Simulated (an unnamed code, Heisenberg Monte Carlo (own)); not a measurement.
**Ir/1 ML Ni on Ir(111), fcc site, 2 substrate layers: checking a spin model with pencil and paper**

The couplings of Ir/1 ML Ni on Ir(111), fcc site, 2 substrate layers come from one DFT run. What ordering temperature do they give in mean field, and can the program's values be reproduced by hand?

Main program and level: unnamed code; r²SCAN; plane-wave spin-polarised DFT, collinear, PAW, exchange couplings from one run's states; PAW set soft_1.

In doubt: couplings from runs with rigid moments are approximate, which bears on exchange couplings and what follows from them; warnings of the run leave room for a lower electronic state (unnamed code), so energies may not be the lowest and differences between runs may mislead.

## 1. The starting structure

The cell holds 4 atoms: 3 Ir and 1 Ni. Cell: a = 2.709 Å, b = 2.709 Å, c = 20.352 Å, α = 90.0°, β = 90.0°, γ = 120.0°. pseudomorphic film on a typed substrate lattice, hard-sphere layer spacings, unrelaxed, 14 A of vacuum. Vacuum lies along c.

## 2. What the run gave

File input.yaml:

```yaml
crystal:
  lattice:
    - [2.709068, 0.0, 0.0]
    - [-1.354534, 2.346121, 0.0]
    - [0.0, 0.0, 20.352117]
  atoms:
    - { symbol: Ir, position: [0.0, 0.0, 0.343945] }
    - { symbol: Ir, position: [0.666667, 0.333333, 0.452628] }
    - { symbol: Ni, position: [0.333333, 0.666667, 0.554342], spin: 0.8 }
    - { symbol: Ir, position: [0.0, 0.0, 0.656055] }
magnetization:
  spin_polarized: true
kpoints:
  mp_grid: { grid: [14, 14, 1] }
  band_path:
    path:
      - [0.0, 0.0, 0.0]
      - [0.5000000566, -7.55e-08, 0.0]
      - [0.3333333711, 0.3333332201, 0.0]
      - [0.0, 0.0, 0.0]
    npoints: 11
hamiltonian:
  xc: r2scan
  pseudopotentials: { kind: paw, paw: { folder: soft_1 } }
scf:
  occupations: { method: fermi_dirac, width: 0.1 }
  lower_state_search: "off"
output:
  write_bands: true
  eigenstates:
    nscf_kmesh: { grid: [22, 22, 1] }
    top_band: c52
    exchange_couplings: { magnetic: [{ species: Ni }], moments: rigid }
checkpoint:
  read: ground.run
```

The run is started by

```bash
dft run input.yaml --threads 4 --pin off --max-ram 8192MiB --backend cpu --events-out ev --progress --plain --runs-dir out
```

Numbers of over 12 decimals in the logs are rounded to 6 here.

Log:

```text
[...]
k-point 0 ↑: bands = [... 31 lower, 4.8180, 4.8180, 5.7821, 5.7821, 6.0079, 6.7179, 6.7179, 7.1414, ... 3 higher]
  k-point 1 ↑: bands = [... 31 lower, 4.7936, 4.8251, 5.4238, 5.7377, 5.8656, 6.0748, 6.6842, 7.2233, ... 3 higher]
  k-point 2 ↑: bands = [... 31 lower, 4.6860, 4.8501, 4.9236, 5.1796, 5.6612, 6.3056, 6.5935, 7.2311, ... 3 higher]
  k-point 23 ↓: bands = [... 31 lower, 5.7309, 6.2784, 6.4597, 7.2452, 7.3165, 11.1950, 11.8227, 13.1960, ... 3 higher]
[key lines of the parts left out:]
SCF converged after 3 iterations
Magnetization: 0.8836 μB (34.9418 up, 34.0582 down)
Free energy (F): -41693.501580 eV
Fermi energy:    6.507289 eV
```

The job ended after 1.7 min (4 threads of Arm Neoverse V1, shared host; peak memory 1.2 GiB; 6.7 min of CPU time).

This run about the ferrimagnetic state, at rigid moments, gave the couplings below. The convention is E = −Σ J_ij e_i·e_j over ordered pairs of unit vectors, so every pair counts twice and J > 0 favours parallel moments. The Ni atoms that carry the moments see the same couplings, so one of them stands for all; s is +1 for neighbours whose moment is parallel in this state and −1 for opposed ones.

```
distance (Å)  neighbours z   s  J (meV)
        2.71             6  +1     3.51
        4.69             6  +1  -0.0379
        5.42             6  +1    -0.11
        7.17            12  +1   -0.175
```

Shells beyond 7.17 Å are left out: from this cut on the running sum stays, over the next shells, within 2.5 % of the sum out to 9.4 Å, so closeness to the program's value is partly built in; the exercise shows the formula.

## 3. The molecular field

Replace the neighbours of one spin by their thermal mean, ⟨e_j⟩ = s_j m ẑ. Since each pair enters the energy twice, the spin feels E = −h e_z with h = 2 J₀ m and J₀ = Σ z s J. A classical unit vector in this field has m = L(h/k_BT), and the Langevin function starts as L(x) ≈ x/3. A solution with m ≠ 0 first appears where 2 J₀/(3 k_BT) = 1.

| distance (Å) | z × s × J | term (meV) | running J₀ (meV) | 2 J₀/3k_B (K) |
| --- | --- | --- | --- | --- |
| 2.71 | 6 × (+1) × (3.51) | 21.1 | 21.1 | 163 |
| 4.69 | 6 × (+1) × (-0.0379) | -0.227 | 20.8 | 161 |
| 5.42 | 6 × (+1) × (-0.11) | -0.66 | 20.2 | 156 |
| 7.17 | 12 × (+1) × (-0.175) | -2.10 | 18.1 | 140 |

With k_B = 0.08617 meV/K: T = 2 × 18.07 / (3 × 0.08617) = 140 K. The program, summing all shells, gives 143 K.

## 4. Spin waves

A small precession e_i ∝ exp(iq·R_i) about the ferromagnet obeys ħω(q) = (2g/μ)[J(0) − J(q)], without damping, with g = 2, μ = 0.8147 the moment in Bohr magnetons that a rotation carries, and J(q) = Σ J cos(q·R). At the point K, q = (0.333, 0.333, 0.000) in fractions of the reciprocal vectors:

| distance (Å) | z | Σ cos(q·R) | (z − Σ cos) × J (meV) |
| --- | --- | --- | --- |
| 2.71 | 6 | -3.00 | 31.6 |
| 4.69 | 6 | 6.00 | -3.0e-8 |
| 5.42 | 6 | -3.00 | -0.990 |
| 7.17 | 12 | -6.00 | -3.15 |

The sum is 27.4 meV, so ħω = 4 × 27.45 / 0.8147 = 135 meV. The program's branch has 138 meV there.

## 5. A check against total energies

The energy of a collinear order is −Σ z s J a spin, with the signs s of that order. Summed by program over every pair out to 9.4 Å, against the free energies of self-consistent runs at a smearing of 0.1 eV (meV a magnetic atom, above «ferro +»; q in fractions of the reciprocal vectors of the smallest cell):

| typed order | from the couplings | self-consistent | largest moment (μB) |
| --- | --- | --- | --- |
| antiferro q=(0,1/2,0) +− | 25.3 | 23.2 | 0.79 |

## 6. Summary of results

```json
{"J₀ from the table": "18.1 meV", "mean-field temperature by hand": "140 K", "mean-field temperature of the program": "143 K", "magnon at K, by hand and by the program": "135 and 138 meV"}
```

What this shows: The table gives J₀ = 18.1 meV and a mean-field temperature of 140 K, 2.1 % from the program's value. Summed by distance, the neighbours at 2.71 Å support the order most, with 21.1 meV. The negative terms, 3 of 4, work against the order and lower J₀ by 2.99 meV together. The couplings miss the energies of the other orders by up to 9 %; leaving out the last 1 Å of pairs moves the sums by under 0.01 meV.

**Limits.** Isotropic couplings in fewer than three dimensions give no order above 0 K, so the mean-field number is a scale of the couplings and no transition. Couplings at another state differ pair by pair by 27 % of their summed size (both at rigid moments), so a Heisenberg model is only rough here. This exercise is set only for crystals whose listed pairs give the program's mean-field value within 4 %, so that agreement is no test of the method. Temperatures are for classical spins of fixed length. Couplings at rigid moments can miss size and sign. The self-consistent state leaves out spin–orbit coupling, though moments sit on 4d or 5d atoms. The program's own search for lower states was off in the run that this rests on.

[Logs and program files are shortened in this print: banners, set-up blocks, solver, clock and traceback lines can be left out without a mark of their own.]

[Logs are printed without paths, hosts, clocks, repeated set-up lines and the standing remarks that a program may print on its own settings, such as how far it seeks lower states.]

[Hosts, paths, dates, database ids (printed as entryN), source tags and the programs' standing remarks are cut or masked in the printed files.]

[Where a cell is said to come from a database of computed structures, the database is the Materials Project.]
